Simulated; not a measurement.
**Simulated STM of Ru(0001)-(2x1)-Se, fcc site**

Aim: Tersoff-Hamann images and vacuum spectra of Ru(0001)-(2x1)-Se, fcc site.

Main program and level: unnamed code; plane-wave DFT, PBE-D3(BJ), built-in PAW, in the first sound run; inputs show where later runs differ.

Most raw output is cut from this account.

### Step 1. The starting structure

The cell holds 9 atoms: 8 Ru and 1 Se. Its edges and angles: a = 5.400 Å, b = 2.700 Å, c = 25.635 Å, α = 90.0°, β = 90.0°, γ = 60.0°. Vacuum lies along c.

As a file:

```cif
data_structure
_symmetry_space_group_name_H-M 'P 1'
_symmetry_Int_Tables_number 1
_cell_length_a 5.4000
_cell_length_b 2.7000
_cell_length_c 25.6353
_cell_angle_alpha 90.000
_cell_angle_beta 90.000
_cell_angle_gamma 60.000
_cell_volume 323.69
loop_
_atom_site_label
_atom_site_type_symbol
_atom_site_fract_x
_atom_site_fract_y
_atom_site_fract_z
_atom_site_occupancy
Ru1 Ru 0.33333 0.66667 0.33157 1
Ru2 Ru 0.83333 0.66667 0.33157 1
Ru3 Ru 0.00000 0.00000 0.41499 1
Ru4 Ru 0.50000 0.00000 0.41499 1
Ru5 Ru 0.33333 0.66667 0.49841 1
Ru6 Ru 0.83333 0.66667 0.49841 1
Ru7 Ru 0.00000 0.00000 0.58182 1
Ru8 Ru 0.50000 0.00000 0.58182 1
Se9 Se 0.16667 0.33333 0.66843 1
```

### Step 2. Relaxing the slab

The structure is relaxed first, because levels and dipoles at a surface follow the positions of the outer atoms.

input.yaml reads:

```yaml
crystal:
  lattice:
    - [5.4, 0.0, 0.0]
    - [1.35, 2.3382685902, 0.0]
    - [0.0, 0.0, 25.6352504499]
  atoms:
    - { symbol: Ru, position: [0.33333333, 0.66666667, 0.3315746814] }
    - { symbol: Ru, position: [0.83333333, 0.66666667, 0.3315746814] }
    - { symbol: Ru, position: [0.0, 0.0, 0.4149910695] }
    - { symbol: Ru, position: [0.5, 0.0, 0.4149910695] }
    - { symbol: Ru, position: [0.33333333, 0.66666667, 0.4984074575] }
    - { symbol: Ru, position: [0.83333333, 0.66666667, 0.4984074575] }
    - { symbol: Ru, position: [0.0, 0.0, 0.5818238456] }
    - { symbol: Ru, position: [0.5, 0.0, 0.5818238456] }
    - { symbol: Se, position: [0.1666666667, 0.3333333333, 0.6684253186] }
kpoints:
  mp_grid: { grid: [6, 12, 1] }
hamiltonian:
  xc: pbe
  dispersion: d3bj
scf:
  occupations: { method: fermi_dirac, width: 0.1 }
  convergence: { dr2_threshold: 1.0e-08 }
efield:
  axis: 3
  dipole_correction: true
  ramp_position: 0.97
  ramp_width: 0.06
relax:
  f_tol: 0.015
  max_steps: 90
  constraints: [{ sites: [0, 1, 2, 3] }]
output:
  write_potential: true
  write_density: true
  volumetric_format: npy
```

On the command line:

```
$ dft run input.yaml --threads 4 --pin off --max-ram 6144MiB --backend cpu --events-out ev --progress --plain --runs-dir out
```

Run time: 72 s. Hardware: 4 threads of Intel Xeon Platinum 8559C (Emerald Rapids), shared host; peak memory 1.3 GiB.

Relaxation path:

| step | energy less that of the first step (eV) | largest force component (eV/Å) |
| --- | --- | --- |
| 1 | 0.0000 | 1.5454 |
| 2 | -0.2419 | 0.5236 |
| 3 | -0.2797 | 0.1751 |
| 4 | -0.2825 | 0.0704 |
| 5 | -0.2829 | 0.0155 |
| 6 | -0.2829 | 0.0075 |

The run keeps the 2 symmetry operations that it works with, so distortions that break them were not tested.

The atoms that moved most (Å):

| atom | dx | dy | dz | length |
| --- | --- | --- | --- | --- |
| Se9 | 0.120 | -0.069 | -0.286 | 0.317 |
| Ru8 | -0.007 | 0.004 | -0.063 | 0.064 |
| Ru7 | -0.004 | 0.002 | -0.035 | 0.035 |
| Ru6 | 0.007 | -0.004 | -0.033 | 0.034 |

Numbers from this step:

- energy at zero smearing: -52500.2832 eV
- work function, upper face: 4.424 eV
- work function, lower face: 5.050 eV
- dipole along the normal: 0.04367 e·Å
- step between the vacuum levels: -0.6258 eV

The relaxation took 6 steps and lowered the energy by 0.28 eV; the largest force on the free atoms ends at 0.0075 eV/Å.

The work function of the upper face is 4.42 eV.

### Step 3. Images and spectra

This step: plane-wave DFT, PBE-D3(BJ), built-in PAW; Tersoff-Hamann images.

In the Tersoff-Hamann model the current follows the density of the states between the Fermi level and the bias, at the tip's place. That density is a faint tail, so the mesh is dense, empty bands are added and converged tightly, and narrow windows give the spectrum.

input.yaml reads:

```yaml
crystal:
  lattice:
    - [5.4, 0.0, 0.0]
    - [1.35, 2.3382685902, 0.0]
    - [0.0, 0.0, 25.6352504499]
  atoms:
    - { symbol: Ru, position: [0.33333333, 0.66666667, 0.3315746814] }
    - { symbol: Ru, position: [0.83333333, 0.66666667, 0.3315746814] }
    - { symbol: Ru, position: [0.0, 0.0, 0.4149910695] }
    - { symbol: Ru, position: [0.5, 0.0, 0.4149910695] }
    - { symbol: Ru, position: [0.3341865806, 0.6658134194, 0.4984330822] }
    - { symbol: Ru, position: [0.8350607794, 0.6649392206, 0.4971176688] }
    - { symbol: Ru, position: [-0.0009984866, 0.0009984866, 0.5804709671] }
    - { symbol: Ru, position: [0.498247294, 0.001752706, 0.5793559351] }
    - { symbol: Se, position: [0.1962768358, 0.3037231642, 0.6572807927] }
kpoints:
  mp_grid: { grid: [12, 24, 1] }
hamiltonian:
  xc: pbe
  dispersion: d3bj
scf:
  occupations: { method: fermi_dirac, width: 0.05 }
  convergence: { dr2_threshold: 1.0e-09 }
  n_extra_bands: 20
efield:
  axis: 3
  dipole_correction: true
  ramp_position: 0.97
  ramp_width: 0.06
output:
  band_densities:
    - { e_range: [-0.1, 0] }
    - { e_range: [-0.5, 0] }
    - { e_range: [-1.0, 0] }
    - { e_range: [0, 0.1] }
    - { e_range: [0, 0.5] }
    - { e_range: [0, 1.0] }
    - { e_range: [-2.0, -1.8] }
    - { e_range: [-1.8, -1.6] }
    - { e_range: [-1.6, -1.4] }
    - { e_range: [-1.4, -1.2] }
    - { e_range: [-1.2, -1.0] }
    - { e_range: [-1.0, -0.8] }
    - { e_range: [-0.8, -0.6] }
    - { e_range: [-0.6, -0.4] }
    - { e_range: [-0.4, -0.2] }
    - { e_range: [-0.2, 0.0] }
    - { e_range: [0.0, 0.2] }
    - { e_range: [0.2, 0.4] }
    - { e_range: [0.4, 0.6] }
    - { e_range: [0.6, 0.8] }
    - { e_range: [0.8, 1.0] }
    - { e_range: [1.0, 1.2] }
    - { e_range: [1.2, 1.4] }
    - { e_range: [1.4, 1.6] }
    - { e_range: [1.6, 1.8] }
    - { e_range: [1.8, 2.0] }
  band_residual_tolerance: 0.0001
  dos: { projected: true, e_range: [-5, 4] }
  write_potential: true
  write_density: true
  volumetric_format: npy
```

Elapsed: 1.9 min, on 4 threads; peak memory 2.8 GiB.

Numbers from this step:

| Quantity | Value |
| --- | --- |
| energy at zero smearing | -52500.2638 eV |
| work function, upper face | 4.420 eV |
| work function, lower face | 5.026 eV |
| dipole along the normal | 0.04231 e·Å |
| decay constant at -0.1 V | 1.263 Å⁻¹ |
| decay constant at -0.5 V | 1.283 Å⁻¹ |
| decay constant at -1 V | 1.287 Å⁻¹ |
| decay constant at +0.1 V | 1.288 Å⁻¹ |
| decay constant at +0.5 V | 1.175 Å⁻¹ |
| decay constant at +1 V | 1.148 Å⁻¹ |
| step between the vacuum levels | -0.6063 eV |

Tip height over the top atom over a1 and a2. Constant current at the density 3.159e-06 e/Å^3, sample bias +0.5 V.

Values in Å, 12 rows by 16 columns, each cell a mean:
```
4.04 4.09 4.12 4.14 4.13 4.11 4.07 4.02 3.94 3.87 3.81 3.77 3.78 3.82 3.89 3.96
4.04 4.09 4.12 4.14 4.13 4.11 4.07 4.02 3.94 3.87 3.81 3.77 3.78 3.83 3.90 3.97
4.04 4.09 4.12 4.14 4.13 4.11 4.07 4.01 3.94 3.87 3.81 3.77 3.79 3.84 3.90 3.97
4.05 4.09 4.12 4.14 4.13 4.11 4.06 4.01 3.93 3.86 3.80 3.77 3.78 3.84 3.91 3.98
4.05 4.10 4.13 4.14 4.13 4.11 4.06 4.01 3.93 3.86 3.80 3.76 3.78 3.84 3.91 3.98
4.05 4.10 4.13 4.14 4.13 4.11 4.07 4.01 3.93 3.85 3.79 3.76 3.77 3.83 3.90 3.98
4.05 4.10 4.13 4.14 4.14 4.11 4.07 4.01 3.93 3.85 3.79 3.75 3.77 3.82 3.90 3.98
4.05 4.10 4.13 4.14 4.14 4.11 4.07 4.01 3.93 3.85 3.78 3.75 3.76 3.82 3.90 3.97
4.05 4.10 4.13 4.14 4.14 4.12 4.07 4.02 3.93 3.86 3.79 3.74 3.76 3.81 3.89 3.97
4.04 4.09 4.13 4.14 4.14 4.12 4.08 4.02 3.94 3.86 3.79 3.75 3.76 3.81 3.89 3.96
4.04 4.09 4.13 4.14 4.14 4.12 4.08 4.02 3.94 3.87 3.80 3.76 3.76 3.81 3.89 3.96
4.04 4.09 4.12 4.14 4.14 4.11 4.07 4.02 3.94 3.87 3.80 3.76 3.77 3.82 3.89 3.96
```
Columns: a1 from 0 to 0.95; rows upwards: a2 from 0 to 0.95.

Tip height over the top atom over a1 and a2. Constant current at the density 6.393e-06 e/Å^3, sample bias +1 V.

Ten even steps from '0' (3.82 Å) to '9' (4.11 Å):
```
78999988654210012356
78999988654210012356
78999987654210012356
78999987654210012356
78999987654210012356
88999987653210012456
88999987653210012456
89999987653210012456
89999987653210012356
89999987653210012356
89999987653200002356
89999988653200002356
89999998653200001356
89999998653210001356
78999998654210001356
78999998654210001346
78999998754210001346
78999998754210001346
78999998754210001346
78999988654210012346
```
Columns: a1 from 0 to 0.95; rows upwards: a2 from 0 to 0.95.

Tip height over the top atom over a1 and a2. Constant current at the density 4.475e-07 e/Å^3, sample bias -0.1 V.

Values in Å, 12 rows by 16 columns, each cell a mean:
```
3.99 4.06 4.11 4.15 4.16 4.14 4.11 4.06 3.98 3.91 3.83 3.76 3.72 3.75 3.81 3.90
4.00 4.06 4.11 4.15 4.16 4.14 4.11 4.06 3.98 3.91 3.83 3.76 3.73 3.76 3.82 3.90
4.00 4.06 4.11 4.15 4.16 4.14 4.11 4.06 3.98 3.90 3.83 3.76 3.73 3.77 3.83 3.91
4.00 4.07 4.12 4.15 4.16 4.14 4.11 4.06 3.98 3.90 3.82 3.76 3.73 3.77 3.84 3.91
4.01 4.07 4.12 4.15 4.16 4.14 4.11 4.06 3.99 3.90 3.82 3.75 3.73 3.77 3.84 3.92
4.01 4.07 4.12 4.15 4.16 4.14 4.11 4.06 3.99 3.90 3.82 3.74 3.72 3.76 3.83 3.92
4.01 4.07 4.12 4.15 4.15 4.14 4.11 4.06 3.99 3.90 3.81 3.74 3.71 3.75 3.83 3.91
4.01 4.07 4.12 4.14 4.15 4.14 4.11 4.06 3.98 3.90 3.81 3.73 3.70 3.74 3.82 3.91
4.00 4.07 4.12 4.14 4.15 4.14 4.11 4.06 3.98 3.90 3.81 3.73 3.69 3.73 3.81 3.90
4.00 4.07 4.12 4.15 4.15 4.14 4.11 4.06 3.98 3.90 3.82 3.74 3.69 3.72 3.80 3.89
3.99 4.06 4.12 4.15 4.15 4.14 4.11 4.06 3.98 3.90 3.82 3.74 3.70 3.73 3.80 3.89
3.99 4.06 4.11 4.15 4.16 4.14 4.11 4.06 3.98 3.91 3.82 3.75 3.71 3.74 3.80 3.89
```
Columns: a1 from 0 to 0.95; rows upwards: a2 from 0 to 0.95.

Tip height over the top atom over a1 and a2. Constant current at the density 1.537e-04 e/Å^3, sample bias -1 V.

Ten even steps from '0' (1.69 Å) to '9' (2.75 Å):
```
78899998876432123456
78899998876432123456
78899998876432123567
88999998876432224567
88999998876432124567
88999998876432124567
89999998876432124567
89999998876432124567
89999998876431123568
89999998876431113567
89999998876431013567
89999998876431002467
89999998876431002467
89999998876431001357
89999998876431001357
88999998876431001356
78999998876431001246
78999998876432101346
78999998876432112346
78999998876432112356
```
Columns: a1 from 0 to 0.95; rows upwards: a2 from 0 to 0.95.

Density over a1 and a2. Constant height 4 Å over the top atom, sample bias +0.1 V.

Ten even steps from '_' (1.88 × 1e-7 e/Å³) to '@' (5.87 × 1e-7 e/Å³):
```
==**%%@@@@@@@@%%##++==::..________..::--
==**%%@@@@@@@@%%##++==::..________..::--
++**%%@@@@@@@@%%##++==::..________..::--
++**%%@@@@@@@@%%##++==::..________..::--
++**%%@@@@@@@@%%##++==::..________..::--
++**%%@@@@@@@@%%##++==::..________..::--
++**##@@@@@@@@%%##++==::..________..::--
++**##@@@@@@@@%%##++==::..________..::--
++**##@@@@@@@@%%##++==::..________..::--
++**##@@@@@@@@%%##++==::..________..::--
++**##%%@@@@@@%%##++==::..________..::--
++**##%%@@@@@@%%##++==::..________..::--
++**##%%@@@@@@%%##++==::..________..::--
++**##%%@@@@@@%%##++==::..________..::--
++**##%%@@@@@@%%##++==::..________..::--
++**##@@@@@@@@%%##++==::..__________::--
++**##@@@@@@@@%%##++==::..__________::--
==**%%@@@@@@@@%%##++==::..__________::--
==**%%@@@@@@@@%%##++==::..________..::--
==**%%@@@@@@@@%%##++==::..________..::--
```
Columns: a1 from 0 to 0.95; rows upwards: a2 from 0 to 0.95.

The local density of states 4 A over the top atom by energy, zero at the Fermi level; values in e/(Å³ eV):

| energy (eV) | mean over the cell | over Se (atom 9) | over Ru (atom 7) |
| --- | --- | --- | --- |
| -1.90 | 1.5e-6 | 2.7e-6 | 1.5e-6 |
| -1.70 | 1.4e-6 | 2.6e-6 | 1.5e-6 |
| -1.50 | 2.5e-6 | 4.6e-6 | 3.1e-6 |
| -1.30 | 4.0e-6 | 7.1e-6 | 4.9e-6 |
| -1.10 | 3.7e-6 | 6.6e-6 | 4.6e-6 |
| -0.90 | 2.9e-6 | 4.5e-6 | 3.2e-6 |
| -0.70 | 2.9e-6 | 4.8e-6 | 3.4e-6 |
| -0.50 | 3.8e-6 | 6.2e-6 | 4.7e-6 |
| -0.30 | 2.5e-6 | 3.4e-6 | 2.5e-6 |
| -0.10 | 3.9e-6 | 5.4e-6 | 3.7e-6 |
| -0.05 | 4.5e-6 | 6.5e-6 | 4.3e-6 |
| 0.05 | 3.8e-6 | 5.6e-6 | 3.9e-6 |
| 0.10 | 3.8e-6 | 5.5e-6 | 3.6e-6 |
| 0.30 | 8.8e-6 | 1.3e-5 | 1.0e-5 |
| 0.50 | 6.0e-6 | 7.9e-6 | 6.5e-6 |
| 0.70 | 4.2e-6 | 4.6e-6 | 4.7e-6 |
| 0.90 | 9.2e-6 | 1.1e-5 | 1.1e-5 |
| 1.10 | 3.2e-5 | 4.0e-5 | 3.4e-5 |
| 1.30 | 2.8e-5 | 3.8e-5 | 3.0e-5 |
| 1.50 | 2.7e-5 | 3.3e-5 | 2.8e-5 |
| 1.70 | 4.6e-5 | 5.9e-5 | 5.0e-5 |
| 1.90 | 3.7e-5 | 5.2e-5 | 4.1e-5 |

States from 0 to 0.5 eV. The planar mean of the window's density by height over the top atom:

| height over the top atom (Å) | planar mean of the window's density (e/Å³) |
| --- | --- |
| 1.50 | 0.00122 |
| 1.75 | 6.7e-4 |
| 2.00 | 3.7e-4 |
| 2.25 | 2.0e-4 |
| 2.50 | 1.1e-4 |
| 2.75 | 6.1e-5 |
| 3.00 | 3.4e-5 |
| 3.25 | 1.9e-5 |
| 3.50 | 1.0e-5 |
| 3.75 | 5.7e-6 |
| 4.00 | 3.2e-6 |
| 4.25 | 1.8e-6 |
| 4.50 | 9.8e-7 |
| 4.75 | 5.5e-7 |
| 5.00 | 3.1e-7 |
| 5.25 | 1.7e-7 |
| 5.50 | 9.8e-8 |
| 5.75 | 5.6e-8 |
| 6.00 | 3.1e-8 |
| 6.25 | 1.8e-8 |
| 6.50 | 1.0e-8 |
| 6.75 | 5.6e-9 |
| 7.00 | 3.0e-9 |

Projected DOS per atom over height of the atomic layer and energy from the Fermi level. Layers: Ru2 Ru2 Ru2 Ru2 Se from below.

Ten even steps from '_' (0.19 states/eV) to '@' (2.59 states/eV), each cell a mean:
```
________..
__________
__________
__________
________..
----==--..
==**##==..
**++++==__
==--::--__
++--::==..
++::::==__
++::::--__
++----==..
**====++__
@@++++++__
++++++++..
++++**++..
::::--==::
======----
======--::
====--==::
--==--==--
```
Columns: height of the atomic layer (Å) from 8.5 to 16.8; rows upwards: energy from the Fermi level (eV) from -4.97 to 3.92.

Band density in the ca plane at fractional y = 0.000, with atoms of Ru within 0.2 Å of it.

Ten even steps from '0' (0.000 Å⁻³) to '9' (0.072 Å⁻³), each cell a mean:
```
00000036651000000157841000000000000000000000
00000013220000000132320000000000000000000000
11110000000001100000000000000000000000000000
11321000000002210000000000000000000000000000
01110001100001100011110000000000000000000000
00000024420000000155631000000000000000000000
00000036641000000049720000000000000000000000
00000024541000000278720000000000000000000000
00000012210000000132420000000000000000000000
11110000000001100000000001000000000000000000
11221000000001210000000011000000000000000000
11110001110001100011110000000000000000000000
00000024431000000164530000000000000000000000
00000136741000000169720000000000000000000000
```
Columns run along c (16.0 Å, from fractional 0.31 to 0.93 of the cell), rows up along a (5.4 Å). Atoms in or near the plane, at fractional coordinates: Ru at (0.41, 0.00), Ru at (0.41, 0.50), Ru at (0.58, 0.00), Ru at (0.58, 0.50).

Band density in the ca plane at fractional y = 0.000, with atoms of Ru within 0.2 Å of it.

Ten even steps from '0' (0.00 Å⁻³) to '9' (0.29 Å⁻³), each cell a mean:
```
00000035531000000157741000000000000000000000
01000012210000000123320000000000000000000000
11210000000001100000000000000000000000000000
12221000000001100000000000000000000000000000
11110001100001100011210000000000000000000000
00000023420000000145631000000000000000000000
00000135541000000049720000000000000000000000
00000024531000000278610000000000000000000000
01000012210000000143310000000000000000000000
11210000000001100000000001000000000000000000
12221000000001110000000011000000000000000000
11110001100001100011110000000000000000000000
00000013321000000155520000000000000000000000
00000025641000000169720000000000000000000000
```
Columns run along c (16.0 Å, from fractional 0.31 to 0.93 of the cell), rows up along a (5.4 Å). Atoms in or near the plane, at fractional coordinates: Ru at (0.41, 0.00), Ru at (0.41, 0.50), Ru at (0.58, 0.00), Ru at (0.58, 0.50).

(Part 1 of 2 ends here.)

[Logs are printed without paths, hosts, clocks, repeated set-up lines and the standing remarks that a program may print on its own settings, such as how far it seeks lower states.]

[Hosts, paths, dates, database ids (printed as entryN), source tags and the programs' standing remarks are cut or masked in the printed files.]
